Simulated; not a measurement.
# Charge state −1 of Ge_Ga in GaN (F-43m), part 2 of 2

One charge state (−1) of a substitutional impurity in GaN (F-43m), run in a cell of 54 host atoms with 1 Ga taken out and 1 Ge put in.

Plane-wave PAW DFT, r2SCAN and HSE06; relaxation and single points of a defect supercell at fixed charge in a uniform background.

So far: Starting point; Relaxing the atoms, r2SCAN.

## Step 3: Single point on the relaxed structure

Level of this step: plane-wave PAW DFT, r2SCAN; single point of a supercell at fixed charge in a uniform background; PAW set soft_1.

This run also reports how far each state near the gap is spread.

Input file qm1.semi/input.yaml:

```yaml
crystal:
  checkpoint: "../qm1.relax.run"
  host: checkpoint
total_charge: -1
basis:
  ecutwfc: 500
  xc_grid: 2
hamiltonian:
  xc: r2scan
  pseudopotentials: { kind: paw, paw: { folder: soft_1 } }
kpoints:
  mp_grid: { grid: [2, 2, 2], shift: [0.5, 0.5, 0.5] }
scf:
  occupations: { method: fixed }
  max_iter: 80
output:
  forces: true
  charged_corrections:
    epsilon: 6.0
    static_epsilon: 10.56
    defect_position: [0.333333, 0.666667, 0.666667]
  eigenvalues: true
  eigenstates: { localisation: true }
checkpoint:
  read: "../qm1.relax.run"
  write: "../qm1.semi.run"
  compress: false
  write_wavefunctions: false
  write_every: 100000
```

Run with:

```
dft run input.yaml --threads 32 --pin off --max-ram 84787MiB --backend cuda --events-out ev --progress --plain --runs-dir out --max-vram 78GiB
```

Numbers of over 12 decimals in the logs are rounded to 6 here.

The log of the run:

```text
[...]
Warning: the atoms were moved onto the symmetric positions of the space group found under crystal.symmetry.tolerance 1.0e-5 (fractional; [...]
Warning: at least one further symmetry operation maps every atom of the structure, as the run holds it, onto an atom to within 2.12e-5 (fractional), and is not used: no operation is sought that the atoms, as the run holds them, miss by more than 2.00e-5, [...]
Warning: checkpoint.read: the run can stay near the saved state's solution: 46 site(s) moved relative to the saved geometry (max |Δs| = 6.250e-6 fractional); [...]
crystal.checkpoint: the structure is that of <dir>, a `relax` run, at its step 5: its result, under r2scan at a charge of -1 e; 54 atoms read, 0 with a starting moment; crystal.structure_sha256 for this input is
[...]
device memory: the entry about to start is reckoned to put 8.8 GiB on a device that reports 176.4 GiB free (of which the cap on the GPU budget leaves the run 78.0 GiB)
GPU FFT provider: cuFFT
GPU libraries: cuBLAS 13.8.1, cuFFT 12.4.0, cuSOLVER 12.3.2
GPU matrix products: emulated (plane waves: as basis.precision tells), large ones in fixed point in workspaces of 1.00 GiB
Crystal: 54 atoms, lattice volume = 614.353 Å³
Basis set: ecut = 500 eV, 15593 PW (Γ), exchange–correlation on 144×144×144 points (8 copies of the dense FFT grid, shifted against one another)
Bands: 298, of which v1, the nominal top of the filled ones, is band 244 counted from 1 (243 counted from 0)
Symmetry: 2 space group operations
[...]
k-points: 3 of 8 (time reversal used)
[...]
GPU buffer pool allocated for 373248 grid points (all kernels)
GPU transforms: local potential and band sums: pruned to the plane-wave sphere, on 72×72×72
[...]
SCF iter   2: F=-113259.118934 eV  HF=-113259.118934 eV  |Δ(HF+E_count)|=   3.16e-7  Δρ=1.25e-6  dr2=9.91e-9  dr2_τ=1.75e-10  Hψ=4523
SCF 1 converged in 2 iterations: F = -113259.118934 eV  dr2 = 9.91e-9
[...]
SCF converged after 2 iterations
Free energy (F): -113259.118934 eV
[...]
Internal energy: -113259.118934 eV  (E = F + TS)
E sigma→0 (E₀):  -113259.118934 eV
Fermi energy:    13.224947 eV
[...]
--- Forces (eV/Å), atoms counted from 1 ---
  atom   1  Ga     0.00289027    -0.00096049     0.00036671
  atom   2  N      0.00008719    -0.00055681    -0.00054038
  [... 2 atoms left out ...]
  atom   5  Ga    -0.00260561     0.00231638    -0.00145418
  [... 1 atom left out ...]
  [... 48 more lines of this table ...]
  max |Σ_I F_I| component: 1.68e-3 eV/Å
--- Charged-cell corrections in eV (Makov–Payne, q = -1.000 e, ε = 6.000 of the electrons, 10.560 with the ions) ---
[...]
E_corr1          = +0.407697  (monopole, q²α_M/2εL)
  F Makov-Payne    = n/a  (the rows are of the electrons' constant alone; dft place-levels tells what screens the charge)
[...]
--- Band table (eV) ---
[...]
```

Wall time 2.3 s (1 × NVIDIA GB200 with 32 threads of Arm Neoverse V2, shared host); peak memory 1.4 GiB; 13 s of CPU time.

States next to the filling edge at the first k-point, on the run's own zero (eigenstates.tsv). The participation number counts the atoms that a state is spread over, of 54; bands count from 0.

```csv
spin,band,energy (eV),occupation,participation,largest share on,share
both,238,8.720,2.00,31.3,N6,0.05
both,239,8.943,2.00,35.7,N50,0.04
both,240,8.943,2.00,35.7,N4,0.04
both,241,9.409,2.00,33.5,N44,0.04
both,242,9.409,2.00,33.5,N2,0.04
both,243,12.206,2.00,51.7,Ge35,0.03
both,244,13.862,0.00,36.8,Ge35,0.09
both,245,13.978,0.00,46.6,Ge35,0.05
both,246,13.978,0.00,46.6,Ge35,0.05
both,247,14.022,0.00,48.1,Ge35,0.04
both,248,14.347,0.00,37.1,Ge35,0.09
```

Under r2SCAN at the first k-point of a 2×2×2 shifted mesh, the highest filled state is spread over 52 of 54 atoms, and the lowest empty one, 1.66 eV above it, is spread over 37 of 54 atoms.

## Step 4: Single point on the relaxed structure, HSE06

Exact exchange opens the gap and lessens the self-interaction that spreads bound carriers; this run is a single point, since a relaxation would cost many times more. This run also reports how far each state near the gap is spread.

qm1.hybm/input.yaml, as its differences from qm1.semi/input.yaml of step 3:

```diff
@@ -5,6 +5,6 @@
 basis:
-  ecutwfc: 500
+  ecutwfc: 420
   xc_grid: 2
 hamiltonian:
-  xc: r2scan
+  xc: hse06
   pseudopotentials: { kind: paw, paw: { folder: soft_1 } }
@@ -24,4 +24,3 @@
 checkpoint:
-  read: "../qm1.relax.run"
-  write: "../qm1.semi.run"
+  write: "../qm1.hybm.run"
   compress: false
```

The log of the run:

```text
[...]
davidson cushion auto → on  (no smearing: the cushion is to keep the highest requested band from converging to the state above it; pin scf.eigensolver.cushion to override)
[...]
Crystal: 54 atoms, lattice volume = 614.353 Å³
Basis set: ecut = 420 eV, 12039 PW (Γ), exchange–correlation on 128×128×128 points (8 copies of the dense FFT grid, shifted against one another)
Bands: 298, of which v1, the nominal top of the filled ones, is band 244 counted from 1 (243 counted from 0)
Symmetry: 2 space group operations
[...]
k-points: 3 of 8 (time reversal used)
[...]
SCF iter   1: F=—  HF=-113047.038253 eV  |Δ(HF+E_count)|=         —  Δρ=1.08e-1  dr2=6.90e1  Hψ=2653
[...]
SCF iter   2: F=—  HF=-113034.613185 eV  |Δ(HF+E_count)|=    1.24e1  Δρ=6.53e-2  dr2=2.08e1  Hψ=2458
[...]
hybrid outer 2: dexx = +2.256e-5 eV, tail = 6.56e-7 eV, Δε = 3.23e-3 eV (about 9.16e-5 eV left of the loop's levels), ΔF = 3.35e-3 eV/Å (tail 8.64e-4)
hybrid SCF converged: 2 outer / 13 inner (+11 warm-up), last move |dexx| = 2.26e-5 eV, tail = 6.56e-7 eV
Stability not checked: this state was not tested for a lower state beside it, because the functional holds exact exchange (a hybrid, or Hartree-Fock), whose exchange loop this test does not read (fock_operator; see scf.lower_state_search)
Free energy (F): -113043.020969 eV
[...]
Internal energy: -113043.020969 eV  (E = F + TS)
E sigma→0 (E₀):  -113043.020969 eV
Fermi energy:    13.329181 eV
[...]
--- Forces (eV/Å), atoms counted from 1 ---
  atom   1  Ga    -0.00233712    -0.00117180     0.00012984
  atom   2  N      0.00569678     0.00074669     0.00062640
  [... 2 atoms left out ...]
  atom   5  Ga    -0.01232458     0.01332171    -0.00450306
  [... 1 atom left out ...]
  [... 48 more lines of this table ...]
  max |Σ_I F_I| component: 7.70e-5 eV/Å
[...]
E_corr1          = +0.407697  (monopole, q²α_M/2εL)
[...]
--- Band table (eV) ---
[...]
```

Run time: 13 s. Hardware: 1 × NVIDIA GB200 with 32 threads; peak memory 3.4 GiB.

The column dr2 measures how far the density is from self-consistency, as an energy; F and HF (Harris–Foulkes) agree once it is small.

Under HSE06 at a 2×2×2 shifted mesh the largest force component on this structure is 0.05 eV/Å.

Under HSE06 at the first k-point of a 2×2×2 shifted mesh, the highest filled state is spread over 52 of 54 atoms, and the lowest empty one, 1.82 eV above it, is spread over 41 of 54 atoms.

## Step 5: Summary of results

| Property | Result |
| --- | --- |
| charge | −1 |
| total moment | none, the run has no spin polarisation |
| energy gained in the first finished relaxation of this state as set up | 1.41 eV, from the randomly displaced start |
| largest displacement from the ideal sites (r2SCAN) | 0.05 Å |
| neighbours of Ge35 (r2SCAN) | N 1.90, N 1.90, N 1.90, N 1.90, Ga 3.19, Ga 3.19, Ga 3.19, Ga 3.19, Ga 3.19, Ga 3.19, Ga 3.19, Ga 3.19, Ga 3.19, Ga 3.19 Å |
| move of Ge35 off its site | 0.00 Å |
| highest filled state at the first k-point (r2SCAN, 2×2×2 shifted mesh) | spread over 52 of 54 atoms |
| lowest empty state at the first k-point (r2SCAN, 2×2×2 shifted mesh) | 1.66 eV above it, spread over 37 of 54 atoms |
| highest filled state at the first k-point (HSE06, 2×2×2 shifted mesh) | spread over 52 of 54 atoms |
| lowest empty state at the first k-point (HSE06, 2×2×2 shifted mesh) | 1.82 eV above it, spread over 41 of 54 atoms |

**Reading.** At charge −1 the cell relaxes by 1.41 eV from its start (a figure that depends in part on that start) in its first finished relaxation; after the last one (r2SCAN) atoms stand up to 0.05 Å from the ideal sites; at the first k-point (r2SCAN, 2×2×2 shifted mesh) the highest filled state is spread over 52 of 54 atoms and the lowest empty one lies 1.66 eV above it. The energy fell by 1.410 eV from the randomly displaced start; against the sites as typed, N18 ends farthest off, by 0.05 Å, once the mean shift is taken out. What this leaves open (r2SCAN results): r2SCAN makes the gap too small and tends to spread out bound carriers.

[Logs are printed without paths, hosts, clocks, repeated set-up lines and the standing remarks that a program may print on its own settings, such as how far it seeks lower states.]

[Hosts, paths, dates, database ids (printed as entryN), source tags and the programs' standing remarks are cut or masked in the printed files.]

[A defect's name tells the site on which it was built; relaxed atoms can leave that site.]

[For some hosts the program warned that the k-mesh of the response run may be too coarse for force constants and the static dielectric constant; such warnings are not shown here.]
